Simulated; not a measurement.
## How GeSb2Te4 absorbs and reflects light

What colour and refractive index does GeSb2Te4 have at this level of theory?

Main program and level: unnamed code; DFT, PBE, plane-wave PAW, default files, scalar-relativistic, independent-particle optical response without local fields.

### 1. Set-up

Symmetry: R-3m, No. 166, trigonal system. Conventional cell: a = 4.319 Å, b = 4.319 Å, c = 39.684 Å, α = 90.00°, β = 90.00°, γ = 120.00°. Nearest to Te lie 3 Ge at 3.01 Å and 3 Te at 3.31 Å. Nearest to Te lie 3 Sb at 3.03 Å and 3 Te at 3.31 Å. Nearest to Sb lie 3 Te at 3.03 Å and 3 Sb at 3.24 Å. Nearest to Ge lie 6 Te at 3.01 Å. Farther neighbours and most contacts between anions are not listed.

### 2. Ground state and bands

First the ground state: is it a metal or has it a gap?

This step: DFT, PBE, plane-wave PAW, default files, scalar-relativistic, ground state.

input.yaml

```yaml
crystal:
  lattice:
    - [2.1592890373, 1.246666107, 13.2280394098]
    - [-2.1592890373, 1.246666107, 13.2280394098]
    - [0.0, -2.4933322139, 13.2280394098]
  atoms:
    - { symbol: Te, position: [0.708972, 0.708972, 0.708972] }
    - { symbol: Te, position: [0.291028, 0.291028, 0.291028] }
    - { symbol: Te, position: [0.569683, 0.569683, 0.569683] }
    - { symbol: Te, position: [0.430317, 0.430317, 0.430317] }
    - { symbol: Sb, position: [0.859411, 0.859411, 0.859411] }
    - { symbol: Sb, position: [0.140589, 0.140589, 0.140589] }
    - { symbol: Ge, position: [0.0, 0.0, 0.0] }
kpoints:
  mp_grid: { grid: [6, 6, 6] }
  band_path:
    path:
      - [[0.0, 0.0, 0.0], [0.5, 0.0, 0.0], [0.5, 0.17258798, -0.17258798]]
      - [[0.82741202, 0.5, 0.17258798], [0.5, 0.5, 0.5], [0.0, 0.0, 0.0], [0.33629399, 0.0, -0.33629399]]
      - [[0.66370601, 0.33629399, 0.0], [0.5, 0.5, 0.0], [0.66370601, 0.66370601, 0.17258798], [0.5, 0.5, 0.5]]
      - [[0.5, 0.0, 0.0], [0.82741202, 0.33629399, 0.33629399]]
    npoints: 6
scf:
  occupations: { method: fermi_dirac, width: 0.05 }
  n_extra_bands: 11
hamiltonian:
  xc: pbe
  pseudopotentials: { kind: paw }
output:
  forces: true
  stress: true
  populations: true
  write_bands: true
  write_density: true
  write_potential: true
  elf: true
  volumetric_format: npy
```

Started as:

```
dft run input.yaml --threads 4 --pin off --max-ram 8192MiB --backend cpu --events-out ev --progress --plain --runs-dir out
```

Numbers of over 12 decimals in the logs are rounded to 6 here.

Output:

```text
basis.fft_grid_basis auto: the FFT boxes are laid along the combinations [[1, -1, 0], [0, 1, 0], [0, -1, 1]] of the cell's own vectors, 4.319, 13.461 and 4.319 Å long. The dense box has 30×90×30 points. Along the cell's own vectors, as sized, it would have 90×90×90, 9.00 times as many. Of the 12 symmetry operations that the crystal satisfies within crystal.symmetry.tolerance (time reversal apart; of a slab, those tha [...]
scf.n_extra_bands = 11 over 54 filled bands (N_el = 108.0): the run solves 65 bands
Engine: dft, aarch64-unknown-linux-gnu
Pseudopotentials: kind: paw
Pseudopotential: Te, paw, valence charge 16, recommended cutoff 420 eV (normal), Te.paw
Pseudopotential: Sb, paw, valence charge 15, recommended cutoff 420 eV (normal), Sb.paw
Pseudopotential: Ge, paw, valence charge 14, recommended cutoff 420 eV (normal), Ge.paw
Functional definition: PBE
  parameter kappa = 0.804
  parameter beta = 0.066725
  exchange = pbe_x(kappa = kappa, mu = beta*pi^2/3)
  correlation = pbe_c(beta = beta)
Crystal: 7 atoms, lattice volume = 213.652 Å³
Basis set: ecut = 420 eV, 4191 PW (Γ), FFT grids on a1−a2, a2, −a2+a3, exchange–correlation on 60×180×60 points (8 copies of the dense FFT grid, shifted against one another)
Bands: 65, of which v1, the nominal top of the filled ones, is band 54 counted from 1 (53 counted from 0)
Symmetry: 12 space group operations
Space group: R-3m (ITA 166), of the structure as read, at distance tolerance 6.0e-5 Å
k-points: 32 of 216
Non-local potential: Te, projectors of the file, l = 0: 2, l = 1: 2, l = 2: 2, l = 3: 2
Non-local potential: Sb, projectors of the file, l = 0: 2, l = 1: 2, l = 2: 2, l = 3: 2
Non-local potential: Ge, projectors of the file, l = 0: 2, l = 1: 2, l = 2: 3, l = 3: 1
PAW form: soft (Blöchl's): semilocal exchange-correlation on the pseudo side does not see the compensation charge
PAW one-centre angular grid: Te, 590 points (default); XC on 64 Gauss nodes
PAW one-centre angular grid: Sb, 590 points (default); XC on 64 Gauss nodes
PAW one-centre angular grid: Ge, 590 points (default); XC on 64 Gauss nodes
Initial density: superposition of atomic densities (neutral atoms: chi_scale 0, normalization atom), corrected by the library's trained network
Initial wavefunctions: pseudopotential atomic-orbital guess
Functional: x = pbe(κ = 0.804, μ = 0.219515), c = pbe(β = 0.066725)
SCF iter   1: F=—  HF=-45183.743030 eV  |F-HF|=—  |Δ(HF+E_count)|=         —  Δρ=2.69e-3  dr2=1.52e-1  ethr=1.77e-3  ⟨swp⟩=6.5  Hψ=7848  notcnv=0  defer=9
preconditioner: auto → Kerker (q_TF=auto, 2.435 Å⁻¹)  [metal: Δε(μ)=0.034 eV  Ē_g=8.195 eV  σ=0.050 eV  W_gap=0.17  n_scr=58 (ndim 8)  ℏωp=15.7 eV  f_vac=0.009  D(μ)=1.90/eV (n_scr^D=4)]
SCF iter   2: F=—  HF=-45183.730358 eV  |F-HF|=—  |Δ(HF+E_count)|=   1.27e-2  Δρ=1.40e-3  dr2=5.01e-2  ethr=1.41e-4  ⟨swp⟩=1.8  Hψ=2691  notcnv=0  defer=58
SCF iter   3: F=—  HF=-45183.726797 eV  |F-HF|=—  |Δ(HF+E_count)|=   3.56e-3  Δρ=4.67e-4  dr2=4.14e-3  ethr=4.63e-5  ⟨swp⟩=1.1  Hψ=2017  notcnv=0  defer=58
SCF iter   4: F=—  HF=-45183.726440 eV  |F-HF|=—  |Δ(HF+E_count)|=   3.57e-4  Δρ=2.59e-4  dr2=7.52e-4  ethr=3.83e-6  ⟨swp⟩=2.0  Hψ=2586  notcnv=0  defer=58
SCF iter   5: F=—  HF=-45183.726426 eV  |F-HF|=—  |Δ(HF+E_count)|=   1.39e-5  Δρ=1.39e-4  dr2=1.07e-4  ethr=6.96e-7  ⟨swp⟩=2.3  Hψ=2930  notcnv=0  defer=58
SCF iter   6: F=—  HF=-45183.726403 eV  |F-HF|=—  |Δ(HF+E_count)|=   2.35e-5  Δρ=6.84e-5  dr2=1.83e-5  ethr=9.87e-8  ⟨swp⟩=2.0  Hψ=2783  notcnv=0  defer=58
SCF iter   7: F=—  HF=-45183.726324 eV  |F-HF|=—  |Δ(HF+E_count)|=   7.91e-5  Δρ=2.00e-5  dr2=1.34e-6  ethr=1.69e-8  ⟨swp⟩=2.0  Hψ=2794  notcnv=0  defer=60
SCF iter   8: F=—  HF=-45183.726325 eV  |F-HF|=—  |Δ(HF+E_count)|=   1.01e-6  Δρ=5.55e-6  dr2=1.53e-7  ethr=1.24e-9  ⟨swp⟩=3.0  Hψ=4068  notcnv=0  defer=60
SCF iter   9: F=-45183.726325 eV  HF=-45183.726325 eV  |F-HF|=6.46e-9  |Δ(HF+E_count)|=   1.05e-7  Δρ=2.06e-6  dr2=1.56e-8  ethr=9.26e-11  ⟨swp⟩=15.8  Hψ=15558  notcnv=0
SCF 1 converged in 9 iterations: F = -45183.726325 eV  dr2 = 1.56e-8
  greatest PAW one-centre occupation: 0.998 electrons in one spin orbital (limit 2), on the Ge atom at site 6 (counted from 0), in its partial waves of l = 2
NSCF: frozen V_eff on 58 k-points
SCF converged after 9 iterations
Free energy (F): -45183.726325 eV
Harris-Foulkes:  -45183.726325 eV  (|F-HF|=6.46e-9)
Internal energy: -45183.707473 eV  (E = F + TS)
E sigma→0 (E₀):  -45183.716899 eV
Entropy (-TS):   -0.018852 eV (-2.693 meV/atom)
Fermi energy:    9.421166 eV
--- Per-component energies (eV) ---
  E_band       = -1511.560732
  E_kinetic    = 1241.273028
  E_local      = -10388.903857  (includes V_loc(G=0)·N_el)
  E_nonlocal   = -104.090185
  E_hartree    = 5610.213439
  E_xc         = -847.727348
  E_vxc        = -670.790675  (∫ρ·V_xc dr)
  E_paw        = -29813.121650  (= ΣΔE_a)
  E_vpaw       = -2809.475223  (= ΣTr[D̂ρ^β])
  E_aug_tail   = -0.000473  (compensation charges beyond the density's cutoff)
  E_ewald      = -10881.350427
  E_smearing   = -0.018852  (= −TS)
  E_closure    = -0.000000  (closes the sum)
  Σ components = -45183.726325   (vs F -45183.726325, Δ=0.00e0)
--- Forces (eV/Å), atoms counted from 1 ---
  atom   1  Te     0.00000000    -0.00000000    -0.10211297
  atom   2  Te     0.00000000     0.00000000     0.10211297
  atom   3  Te     0.00000000     0.00000000     0.03066631
  atom   4  Te     0.00000000    -0.00000000    -0.03066631
  atom   5  Sb     0.00000000    -0.00000000    -0.02512189
  atom   6  Sb     0.00000000     0.00000000     0.02512189
  atom   7  Ge     0.00000000     0.00000000    -0.00000000
  max |Σ_I F_I| component: 1.39e-17 eV/Å
--- Stress (GPa, compression-positive) ---
        0.011058       0.000000      -0.000000
        0.000000       0.011058      -0.000000
       -0.000000      -0.000000      -0.156924
  P = ⅓ Tr σ = -0.0449 GPa (-0.449 kbar)
--- Band table (eV; the first three rows and the last of 32) ---
  k-point 0: bands = [... 50 lower, 8.3423, 8.3423, 8.5079, 9.2735, 9.4982, 9.4982, 10.0988, 10.5912, ... 7 higher]
  k-point 1: bands = [... 50 lower, 8.0545, 8.6096, 8.9795, 9.3206, 9.5390, 9.8995, 9.9975, 11.3809, ... 7 higher]
  k-point 2: bands = [... 50 lower, 7.5335, 8.1406, 8.1527, 8.3262, 10.0685, 10.4677, 10.9729, 11.5408, ... 7 higher]
  k-point 31: bands = [... 50 lower, 8.3022, 8.5558, 8.5558, 9.2495, 9.2495, 9.6315, 9.6631, 10.9773, ... 7 higher]
--- Löwdin populations: 7 sites ---
  site symbol       q [e]
     0     Te     16.0145
     1     Te     16.0145
     2     Te     15.8264
     3     Te     15.8264
     4     Sb     14.9745
     5     Sb     14.9745
     6     Ge     14.1057
  spilling = 0.002441 (of n_electrons = 108.000000)
```

Wall time 19 s (4 threads of Arm Neoverse V1, shared host); peak memory 0.97 GiB.

In the SCF lines HF is the Harris–Foulkes energy and dr2 the Hartree energy of the density residual, in eV; the loop may stop once dr2 is under the threshold and the program's other checks hold. Hψ counts applications of the Hamiltonian.

Read-outs, printed or worked out from the files:

- free energy: -45183.7263 eV
- Fermi energy: 9.421 eV
- electrons: 108
- symmetry operations: 12
- pressure: -0.04494 GPa
- volume: 213.7 Å³
- gap on the path: 0 eV

There are states at the Fermi level within the smearing, so the occupations stay smeared and the carriers get a Drude term. The cell is left with a pressure of 0.0 GPa and forces up to 0.10 eV/Å, as it stands unrelaxed at this level.

Electronic bands along the path, in eV, zero at the Fermi level; # counts the bands kept:

| point | #16 | #17 | #18 | #19 | #20 | #21 | #22 | #23 |
| --- | --- | --- | --- | --- | --- | --- | --- | --- |
| Γ | -1.08 | -1.08 | -0.91 | -0.15 | 0.08 | 0.08 | 0.68 | 1.17 |
| halfway | -1.39 | -1.06 | -0.93 | -0.70 | 0.45 | 0.90 | 1.09 | 2.11 |
| L | -1.59 | -1.44 | -1.41 | -0.49 | 0.14 | 0.74 | 1.04 | 2.10 |
| halfway | -2.37 | -0.94 | -0.72 | -0.40 | 0.20 | 0.59 | 0.76 | 2.85 |
| B1 | -2.53 | -1.20 | -1.09 | -0.25 | 0.37 | 0.99 | 1.35 | 3.11 |
| jump to B | -2.53 | -1.20 | -1.09 | -0.25 | 0.37 | 0.99 | 1.35 | 3.11 |
| halfway | -1.80 | -1.44 | -0.94 | -0.22 | 0.18 | 1.16 | 1.28 | 2.24 |
| Z | -1.12 | -0.86 | -0.86 | -0.17 | -0.17 | 0.21 | 0.24 | 1.56 |
| halfway | -1.01 | -0.96 | -0.96 | -0.05 | -0.05 | -0.03 | 0.52 | 1.35 |
| Γ | -1.08 | -1.08 | -0.91 | -0.15 | 0.08 | 0.08 | 0.68 | 1.17 |
| halfway | -1.24 | -1.03 | -0.62 | -0.32 | 0.54 | 0.60 | 0.74 | 1.83 |
| X | -2.19 | -1.58 | -0.73 | -0.49 | 0.64 | 0.70 | 1.55 | 2.83 |
| jump to Q | -2.19 | -1.58 | -0.73 | -0.49 | 0.64 | 0.70 | 1.55 | 2.83 |
| halfway | -2.24 | -1.87 | -1.06 | -0.93 | 0.97 | 1.04 | 1.61 | 2.47 |
| F | -2.43 | -2.06 | -0.80 | -0.16 | 0.03 | 0.12 | 1.59 | 2.00 |
| halfway | -2.39 | -1.90 | -0.85 | -0.29 | 0.09 | 0.25 | 1.47 | 2.01 |
| P1 | -2.28 | -1.60 | -0.97 | -0.49 | 0.22 | 0.45 | 1.17 | 2.02 |
| halfway | -1.84 | -1.00 | -0.66 | 0.04 | 0.15 | 0.31 | 1.20 | 2.11 |
| Z | -1.12 | -0.86 | -0.86 | -0.17 | -0.17 | 0.21 | 0.24 | 1.56 |
| jump to L | -1.59 | -1.44 | -1.41 | -0.49 | 0.14 | 0.74 | 1.04 | 2.10 |
| halfway | -1.92 | -1.28 | -1.19 | -0.77 | 0.56 | 0.56 | 0.85 | 2.08 |
| P | -2.28 | -1.60 | -0.97 | -0.49 | 0.22 | 0.45 | 1.17 | 2.02 |

ELF in the ac plane of the conventional cell at fractional y = 0.000, with atoms of Te and Sb and Ge within 0.2 Å of it. It is the smooth field of the valence electrons, not physical close to the nuclei.

Ten even steps from '_' (0.03) to '@' (0.59), each cell a mean:
```
====++******######****++++==
______::++**##%%##**--..____
----==++**##%%%%####**++==--
..::++****==::::--++##**==::
--::----++**######**==--::::
......--**%%@@@@@@##==::....
==++##%%##==--::--**##%%**++
++**####**++==--==++####**++
____..::++##@@@@%%**==..____
++++++++++**********++++++++
::==##%%%%++--::==##%%%%++--
::::::--++**######**==--::::
------==++**######**++==----
::--##@@%%++::::--**@@%%++::
++++++++****######**++++++++
____..::++##%%%%%%**--..____
==++##%%##++----==**%%%%**++
++**####**==----==++####**++
____..--**%%@@@@@@##==::____
------==++**######**====----
..::++**##==::::--++##**--..
----==++**##%%%%%%##++==----
____..::++##%%%%##**==::____
====++******************++--
```

Valence density in the ac plane of the conventional cell at fractional y = 0.000, with atoms of Te and Sb and Ge within 0.2 Å of it. It is the smooth field of the valence electrons, not physical close to the nuclei.

Ten steps, logarithmic in the rise over the least value, from '0' (0 e/Å³) to '9' (11 e/Å³), each cell a mean:
```
86321111111247
00001122211000
33211122211223
98532100112469
10011122211100
00001222211000
87531100112368
76421111112357
00001122211000
44211111111234
98532111112468
00011122211000
11111122211111
98532100112479
32211111111123
00001122211000
87422111112367
76421111112357
00001222211000
11111122111111
98532100112469
22111122211122
00001122211000
97421111111258
```

[end of part 1 of 2]

[Logs are printed without paths, hosts, clocks, repeated set-up lines and the standing remarks that a program may print on its own settings, such as how far it seeks lower states.]

[Hosts, paths, dates, database ids (printed as entryN), source tags and the programs' standing remarks are cut or masked in the printed files.]
